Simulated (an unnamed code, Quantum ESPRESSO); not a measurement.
# W2NOS MXene, 1 layer against a metal electrode, part 3 of 5

Wanted: the capacitance of W2NOS MXene, 1 layer by the effective screening medium.

Quantum ESPRESSO 7.5; plane-wave DFT, PBE, GBRV ultrasoft pseudopotentials; geometry by the unnamed code with PAW datasets.

So far. Step 3 (Self-consistent run: charge -0.0242 e): Inside the slab this potential holds the local part of the pseudopotentials, which can be repulsive at the nuclei; only its value in the vacuum has a meaning of its own. Step 3 (Self-consistent run: charge -0.0242 e): Gauss's law asks for a slope of 180.95 q/A = -0.582 eV/Å in the gap; the run gives -0.580.

### 4. Ground state: charge -0.0121 e

The charge is stepped; where the run before has converged, its density is the start.

q1.in reads:

```
&control
  prefix = 'q1'
  outdir = './out'
  pseudo_dir = './pseudo'
  calculation = 'scf'
  tprnfor = .true.
/
&system
  ibrav = 0
  nat = 5
  ntyp = 4
  ecutwfc = 40
  ecutrho = 200
  occupations = 'smearing'
  smearing = 'fd'
  degauss = 0.004
  assume_isolated = 'esm'
  esm_bc = 'bc3'
  tot_charge = -0.0121
/
&electrons
  conv_thr = 1e-08
  mixing_beta = 0.4
  electron_maxstep = 120
  mixing_mode = 'local-TF'
  startingpot = 'file'
/
ATOMIC_SPECIES
  S   32.0600  s_pbe_v1.4.uspp.F.UPF
  W   183.8400  w_pbe_v1.2.uspp.F.UPF
  N   14.0070  n_pbe_v1.2.uspp.F.UPF
  O   15.9990  o_pbe_v1.2.uspp.F.UPF
CELL_PARAMETERS angstrom
  2.94872239565834 -0.00000000000000 -0.00000000000000
  -1.47436119782917 2.55366850334823 0.00000000000000
  -0.00000000000000 0.00000000000000 21.36711137250000
ATOMIC_POSITIONS crystal
  S   0.333333333333 0.666666666667 0.006089096513
  W   0.666666666667 0.333333333333 0.084075595537
  N   0.000000000000 0.000000000000 0.157260517512
  W   0.333333333333 0.666666666667 0.219323670637
  O   0.666666666667 0.333333333333 0.274716291516
K_POINTS automatic
  24 24 1 0 0 0
```

Command:

```
$ cp -r out/q0.save out/q1.save
$ OMP_NUM_THREADS=1 mpirun -n 4 pw.x -nk 4 -in q1.in > q1.out
```

The log of the run:

```text
[banner, memory and clock lines left out]
Program PWSCF v.7.5 starts
[...]
Message from routine setup:
[...]
number of electrons       =        45.01
     number of Kohn-Sham states=           27
     kinetic-energy cutoff     =      40.0000  Ry
     charge density cutoff     =     200.0000  Ry
[...]
number of k points=    61  Fermi-Dirac smearing, width (Ry)=  0.0040
[...]
Dense  grid:    52081 G-vectors     FFT dimensions: (  25,  25, 192)
[...]
The initial density is read from file :
[...]
negative rho (up, down):  1.335E-01 0.000E+00
     Starting wfcs are   38 randomized atomic wfcs
[...]
negative rho (up, down):  1.336E-01 0.000E+00
[...]
estimated scf accuracy    <       0.15014714 Ry
[...]
negative rho (up, down):  1.335E-01 0.000E+00
[...]
estimated scf accuracy    <       0.03384839 Ry
[...]
negative rho (up, down):  1.334E-01 0.000E+00
[...]
estimated scf accuracy    <       0.00257142 Ry
[...]
negative rho (up, down):  1.334E-01 0.000E+00
[...]
estimated scf accuracy    <       0.00072245 Ry
[...]
negative rho (up, down):  1.334E-01 0.000E+00
[...]
estimated scf accuracy    <       0.00032284 Ry
[...]
negative rho (up, down):  1.333E-01 0.000E+00
[...]
estimated scf accuracy    <       0.00052812 Ry
[...]
negative rho (up, down):  1.332E-01 0.000E+00
[...]
estimated scf accuracy    <       0.00038373 Ry
[...]
negative rho (up, down):  1.332E-01 0.000E+00
[...]
estimated scf accuracy    <       0.00008207 Ry
[...]
negative rho (up, down):  1.332E-01 0.000E+00
[...]
estimated scf accuracy    <       0.00004690 Ry
[...]
negative rho (up, down):  1.332E-01 0.000E+00
[...]
estimated scf accuracy    <       0.00004676 Ry
[...]
negative rho (up, down):  1.336E-01 0.000E+00
[...]
estimated scf accuracy    <       0.00005320 Ry
[...]
negative rho (up, down):  1.337E-01 0.000E+00
[...]
estimated scf accuracy    <       0.00016367 Ry
[...]
negative rho (up, down):  1.340E-01 0.000E+00
[...]
estimated scf accuracy    <       0.00022203 Ry
[...]
negative rho (up, down):  1.340E-01 0.000E+00
[...]
estimated scf accuracy    <       0.00054747 Ry
[...]
negative rho (up, down):  1.338E-01 0.000E+00
[...]
estimated scf accuracy    <       0.00055559 Ry
[...]
negative rho (up, down):  1.338E-01 0.000E+00
[...]
estimated scf accuracy    <       0.00044786 Ry
[...]
negative rho (up, down):  1.338E-01 0.000E+00
[...]
estimated scf accuracy    <       0.00043898 Ry
[...]
negative rho (up, down):  1.334E-01 0.000E+00
[...]
estimated scf accuracy    <       0.00039094 Ry
[...]
negative rho (up, down):  1.333E-01 0.000E+00
[...]
estimated scf accuracy    <       0.00010340 Ry
[...]
negative rho (up, down):  1.333E-01 0.000E+00
[...]
estimated scf accuracy    <       0.00001175 Ry
[...]
negative rho (up, down):  1.333E-01 0.000E+00
[...]
estimated scf accuracy    <       0.00003322 Ry
[...]
negative rho (up, down):  1.333E-01 0.000E+00
[...]
estimated scf accuracy    <       0.00002121 Ry
[...]
negative rho (up, down):  1.334E-01 0.000E+00
[...]
estimated scf accuracy    <       0.00000437 Ry
[...]
negative rho (up, down):  1.333E-01 0.000E+00
[...]
estimated scf accuracy    <       0.00000909 Ry
[...]
negative rho (up, down):  1.333E-01 0.000E+00
[...]
estimated scf accuracy    <       0.00000957 Ry
[...]
negative rho (up, down):  1.333E-01 0.000E+00
[...]
estimated scf accuracy    <       0.00000840 Ry
[...]
negative rho (up, down):  1.333E-01 0.000E+00
[...]
estimated scf accuracy    <       0.00001654 Ry
[...]
negative rho (up, down):  1.333E-01 0.000E+00
[...]
estimated scf accuracy    <       0.00000792 Ry
[...]
negative rho (up, down):  1.333E-01 0.000E+00
[...]
estimated scf accuracy    <       0.00000304 Ry
[...]
negative rho (up, down):  1.334E-01 0.000E+00
[...]
estimated scf accuracy    <       0.00000271 Ry
[...]
negative rho (up, down):  1.334E-01 0.000E+00
[...]
estimated scf accuracy    <       0.00000786 Ry
[...]
negative rho (up, down):  1.335E-01 0.000E+00
[...]
estimated scf accuracy    <       0.00000185 Ry
[...]
negative rho (up, down):  1.335E-01 0.000E+00
[...]
estimated scf accuracy    <       0.00000154 Ry
[...]
negative rho (up, down):  1.335E-01 0.000E+00
[...]
estimated scf accuracy    <       0.00000123 Ry
[...]
negative rho (up, down):  1.336E-01 0.000E+00
[...]
estimated scf accuracy    <       0.00000125 Ry
[...]
negative rho (up, down):  1.335E-01 0.000E+00
[...]
estimated scf accuracy    <       0.00000210 Ry
[...]
negative rho (up, down):  1.336E-01 0.000E+00
[...]
estimated scf accuracy    <       0.00000107 Ry
[...]
negative rho (up, down):  1.336E-01 0.000E+00
[...]
estimated scf accuracy    <       0.00000016 Ry
[...]
negative rho (up, down):  1.336E-01 0.000E+00
[...]
estimated scf accuracy    <       0.00000021 Ry
[...]
negative rho (up, down):  1.336E-01 0.000E+00
[...]
estimated scf accuracy    <       0.00000013 Ry
[...]
negative rho (up, down):  1.336E-01 0.000E+00
[...]
estimated scf accuracy    <       0.00000002 Ry
[...]
negative rho (up, down):  1.336E-01 0.000E+00
[...]
the Fermi energy is    -4.7532 ev
!    total energy              =    -394.85957227 Ry
     estimated scf accuracy    <          9.9E-09 Ry
     smearing contrib. (-TS)   =      -0.00188154 Ry
     internal energy E=F+TS    =    -394.85769073 Ry
[...]
one-electron contribution =  -22873.23617774 Ry
     hartree contribution      =   11426.72979193 Ry
     xc contribution           =    -103.67841995 Ry
     ewald contribution        =   11155.32711502 Ry
     convergence has been achieved in  42 iterations
     negative rho (up, down):  1.336E-01 0.000E+00
[...]
Total force =     0.008828     Total SCF correction =     0.000620
[...]
```

Numbers from this step:

```
Fermi energy                                                   : -4.753 eV
vacuum line at the lower end of the cell, over the Fermi level : 4.886 eV
slope of the potential above                                   : -0.2902 eV/Å
vacuum line at the upper end of the cell, over the Fermi level : 4.753 eV
```

The electrode's potential over the Fermi level goes from 3.512 to 4.753 eV, the far face's from 4.887 to 4.886 eV.

### 5. Ground state

q2.in is the input of step 4 with these lines changed:

```diff
@@ -1,3 +1,3 @@
 &control
-  prefix = 'q1'
+  prefix = 'q2'
   outdir = './out'
@@ -18,3 +18,3 @@
   esm_bc = 'bc3'
-  tot_charge = -0.0121
+  tot_charge = 0.0
 /
```

Command:

```
$ cp -r out/q1.save out/q2.save
$ OMP_NUM_THREADS=1 mpirun -n 4 pw.x -nk 4 -in q2.in > q2.out
```

The log of the run:

```text
[banner, memory and clock lines left out]
Program PWSCF v.7.5 starts
[...]
Message from routine setup:
[...]
number of electrons       =        45.00
     number of Kohn-Sham states=           28
     kinetic-energy cutoff     =      40.0000  Ry
     charge density cutoff     =     200.0000  Ry
[...]
number of k points=    61  Fermi-Dirac smearing, width (Ry)=  0.0040
[...]
Dense  grid:    52081 G-vectors     FFT dimensions: (  25,  25, 192)
[...]
The initial density is read from file :
[...]
negative rho (up, down):  1.336E-01 0.000E+00
     Starting wfcs are   38 randomized atomic wfcs
[...]
negative rho (up, down):  1.336E-01 0.000E+00
[...]
estimated scf accuracy    <       0.14914509 Ry
[...]
negative rho (up, down):  1.335E-01 0.000E+00
[...]
estimated scf accuracy    <       0.03183715 Ry
[...]
negative rho (up, down):  1.334E-01 0.000E+00
[...]
estimated scf accuracy    <       0.00230845 Ry
[...]
negative rho (up, down):  1.334E-01 0.000E+00
[...]
estimated scf accuracy    <       0.00047352 Ry
[...]
negative rho (up, down):  1.333E-01 0.000E+00
[...]
estimated scf accuracy    <       0.00022870 Ry
[...]
negative rho (up, down):  1.333E-01 0.000E+00
[...]
estimated scf accuracy    <       0.00016464 Ry
[...]
negative rho (up, down):  1.332E-01 0.000E+00
[...]
estimated scf accuracy    <       0.00012775 Ry
[...]
negative rho (up, down):  1.332E-01 0.000E+00
[...]
estimated scf accuracy    <       0.00002244 Ry
[...]
negative rho (up, down):  1.332E-01 0.000E+00
[...]
estimated scf accuracy    <       0.00002693 Ry
[...]
negative rho (up, down):  1.333E-01 0.000E+00
[...]
estimated scf accuracy    <       0.00002380 Ry
[...]
negative rho (up, down):  1.334E-01 0.000E+00
[...]
estimated scf accuracy    <       0.00002859 Ry
[...]
negative rho (up, down):  1.335E-01 0.000E+00
[...]
estimated scf accuracy    <       0.00001459 Ry
[...]
negative rho (up, down):  1.334E-01 0.000E+00
[...]
estimated scf accuracy    <       0.00000384 Ry
[...]
negative rho (up, down):  1.334E-01 0.000E+00
[...]
estimated scf accuracy    <       0.00000335 Ry
[...]
negative rho (up, down):  1.334E-01 0.000E+00
[...]
estimated scf accuracy    <       0.00000347 Ry
[...]
negative rho (up, down):  1.334E-01 0.000E+00
[...]
estimated scf accuracy    <       0.00000348 Ry
[...]
negative rho (up, down):  1.334E-01 0.000E+00
[...]
estimated scf accuracy    <       0.00000337 Ry
[...]
negative rho (up, down):  1.335E-01 0.000E+00
[...]
estimated scf accuracy    <       0.00000305 Ry
[...]
negative rho (up, down):  1.335E-01 0.000E+00
[...]
estimated scf accuracy    <       0.00000081 Ry
[...]
negative rho (up, down):  1.336E-01 0.000E+00
[...]
estimated scf accuracy    <       0.00000211 Ry
[...]
negative rho (up, down):  1.336E-01 0.000E+00
[...]
estimated scf accuracy    <       0.00000074 Ry
[...]
negative rho (up, down):  1.336E-01 0.000E+00
[...]
estimated scf accuracy    <       0.00000008 Ry
[...]
negative rho (up, down):  1.336E-01 0.000E+00
[...]
estimated scf accuracy    <       0.00000013 Ry
[...]
negative rho (up, down):  1.336E-01 0.000E+00
[...]
estimated scf accuracy    <       0.00000003 Ry
[...]
negative rho (up, down):  1.336E-01 0.000E+00
[...]
estimated scf accuracy    <       0.00000001 Ry
[...]
negative rho (up, down):  1.336E-01 0.000E+00
[...]
the Fermi energy is    -6.0017 ev
!    total energy              =    -394.85477700 Ry
     estimated scf accuracy    <          3.6E-09 Ry
     smearing contrib. (-TS)   =      -0.00185990 Ry
     internal energy E=F+TS    =    -394.85291711 Ry
[...]
one-electron contribution =  -22869.13130615 Ry
     hartree contribution      =   11422.61997095 Ry
     xc contribution           =    -103.66869693 Ry
     ewald contribution        =   11155.32711502 Ry
     convergence has been achieved in  26 iterations
     negative rho (up, down):  1.336E-01 0.000E+00
[...]
Total force =     0.004939     Total SCF correction =     0.000203
[...]
```

This step gave:

| Item | Value |
| --- | --- |
| Fermi energy | -6.002 eV |
| vacuum line at the lower end of the cell, over the Fermi level | 4.888 eV |
| slope of the potential above | 4.12e-5 eV/Å |
| vacuum line at the upper end of the cell, over the Fermi level | 6.002 eV |

The run needed 26 iterations to bring the estimated error under 1e-08 Ry.

The electrode's potential over the Fermi level goes from 4.753 to 6.002 eV, the far face's from 4.886 to 4.888 eV.

### 6. Ground state: charge 0.0121 e

q3.in is the input of step 5 with these lines changed:

```diff
@@ -1,3 +1,3 @@
 &control
-  prefix = 'q2'
+  prefix = 'q3'
   outdir = './out'
@@ -18,3 +18,3 @@
   esm_bc = 'bc3'
-  tot_charge = 0.0
+  tot_charge = 0.0121
 /
```

Command:

```
$ cp -r out/q2.save out/q3.save
$ OMP_NUM_THREADS=1 mpirun -n 4 pw.x -nk 4 -in q3.in > q3.out
```

The log of the run:

```text
[banner, memory and clock lines left out]
Program PWSCF v.7.5 starts
[...]
Message from routine setup:
[...]
number of electrons       =        44.99
     number of Kohn-Sham states=           27
     kinetic-energy cutoff     =      40.0000  Ry
     charge density cutoff     =     200.0000  Ry
[...]
number of k points=    61  Fermi-Dirac smearing, width (Ry)=  0.0040
[...]
Dense  grid:    52081 G-vectors     FFT dimensions: (  25,  25, 192)
[...]
The initial density is read from file :
[...]
negative rho (up, down):  1.336E-01 0.000E+00
     Starting wfcs are   38 randomized atomic wfcs
[...]
negative rho (up, down):  1.336E-01 0.000E+00
[...]
estimated scf accuracy    <       0.14907681 Ry
[...]
negative rho (up, down):  1.335E-01 0.000E+00
[...]
estimated scf accuracy    <       0.03337796 Ry
[...]
negative rho (up, down):  1.334E-01 0.000E+00
[...]
estimated scf accuracy    <       0.00256525 Ry
[...]
negative rho (up, down):  1.334E-01 0.000E+00
[...]
estimated scf accuracy    <       0.00080153 Ry
[...]
negative rho (up, down):  1.334E-01 0.000E+00
[...]
estimated scf accuracy    <       0.00025552 Ry
[...]
negative rho (up, down):  1.334E-01 0.000E+00
[...]
estimated scf accuracy    <       0.00063133 Ry
[...]
negative rho (up, down):  1.332E-01 0.000E+00
[...]
estimated scf accuracy    <       0.00042698 Ry
[...]
negative rho (up, down):  1.332E-01 0.000E+00
[...]
estimated scf accuracy    <       0.00008516 Ry
[...]
negative rho (up, down):  1.332E-01 0.000E+00
[...]
estimated scf accuracy    <       0.00003422 Ry
[...]
negative rho (up, down):  1.333E-01 0.000E+00
[...]
estimated scf accuracy    <       0.00004069 Ry
[...]
negative rho (up, down):  1.334E-01 0.000E+00
[...]
estimated scf accuracy    <       0.00004590 Ry
[...]
negative rho (up, down):  1.334E-01 0.000E+00
[...]
estimated scf accuracy    <       0.00003826 Ry
[...]
negative rho (up, down):  1.335E-01 0.000E+00
[...]
estimated scf accuracy    <       0.00002845 Ry
[...]
negative rho (up, down):  1.336E-01 0.000E+00
[...]
estimated scf accuracy    <       0.00001733 Ry
[...]
negative rho (up, down):  1.335E-01 0.000E+00
[...]
estimated scf accuracy    <       0.00000253 Ry
[...]
negative rho (up, down):  1.335E-01 0.000E+00
[...]
estimated scf accuracy    <       0.00000189 Ry
[...]
negative rho (up, down):  1.335E-01 0.000E+00
[...]
estimated scf accuracy    <       0.00000174 Ry
[...]
negative rho (up, down):  1.335E-01 0.000E+00
[...]
estimated scf accuracy    <       0.00000072 Ry
[...]
negative rho (up, down):  1.335E-01 0.000E+00
[...]
estimated scf accuracy    <       0.00000067 Ry
[...]
negative rho (up, down):  1.335E-01 0.000E+00
[...]
estimated scf accuracy    <       0.00000105 Ry
[...]
negative rho (up, down):  1.335E-01 0.000E+00
[...]
estimated scf accuracy    <       0.00000176 Ry
[...]
negative rho (up, down):  1.335E-01 0.000E+00
[...]
estimated scf accuracy    <       0.00000183 Ry
[...]
negative rho (up, down):  1.335E-01 0.000E+00
[...]
estimated scf accuracy    <       0.00000183 Ry
[...]
negative rho (up, down):  1.335E-01 0.000E+00
[...]
estimated scf accuracy    <       0.00000176 Ry
[...]
negative rho (up, down):  1.335E-01 0.000E+00
[...]
estimated scf accuracy    <       0.00000076 Ry
[...]
negative rho (up, down):  1.336E-01 0.000E+00
[...]
estimated scf accuracy    <       0.00000030 Ry
[...]
negative rho (up, down):  1.336E-01 0.000E+00
[...]
estimated scf accuracy    <       0.00000221 Ry
[...]
negative rho (up, down):  1.336E-01 0.000E+00
[...]
estimated scf accuracy    <       0.00000038 Ry
[...]
negative rho (up, down):  1.336E-01 0.000E+00
[...]
estimated scf accuracy    <       0.00000013 Ry
[...]
negative rho (up, down):  1.336E-01 0.000E+00
[...]
estimated scf accuracy    <       0.00000010 Ry
[...]
negative rho (up, down):  1.336E-01 0.000E+00
[...]
estimated scf accuracy    <       0.00000003 Ry
[...]
negative rho (up, down):  1.336E-01 0.000E+00
[...]
estimated scf accuracy    <       0.00000002 Ry
[...]
negative rho (up, down):  1.336E-01 0.000E+00
[...]
the Fermi energy is    -7.2565 ev
!    total energy              =    -394.84887405 Ry
     estimated scf accuracy    <          4.5E-09 Ry
     smearing contrib. (-TS)   =      -0.00183775 Ry
     internal energy E=F+TS    =    -394.84703629 Ry
[...]
one-electron contribution =  -22865.00017208 Ry
     hartree contribution      =   11418.48486396 Ry
     xc contribution           =    -103.65884319 Ry
     ewald contribution        =   11155.32711502 Ry
     convergence has been achieved in  33 iterations
     negative rho (up, down):  1.336E-01 0.000E+00
[...]
Total force =     0.004161     Total SCF correction =     0.000444
[...]
```

Read from the output:

| Property | Result |
| --- | --- |
| Fermi energy | -7.256 eV |
| slope of the potential above | 0.2903 eV/Å |
| vacuum line at the upper end of the cell, over the Fermi level | 7.256 eV |

The electrode's potential over the Fermi level goes from 6.002 to 7.256 eV, the far face's from 4.888 to 4.888 eV.

(Continued in part 4 of 5.)

[Logs are printed without paths, hosts, clocks, repeated set-up lines and the standing remarks that a program may print on its own settings, such as how far it seeks lower states.]

[Hosts, paths, dates, database ids (printed as entryN), source tags and the programs' standing remarks are cut or masked in the printed files.]

[Maps of the electrostatic potential energy from the unnamed code leave out the sawtooth potential of an applied field or a dipole correction, so their vacuum need not be flat; planar profiles and work functions include it.]
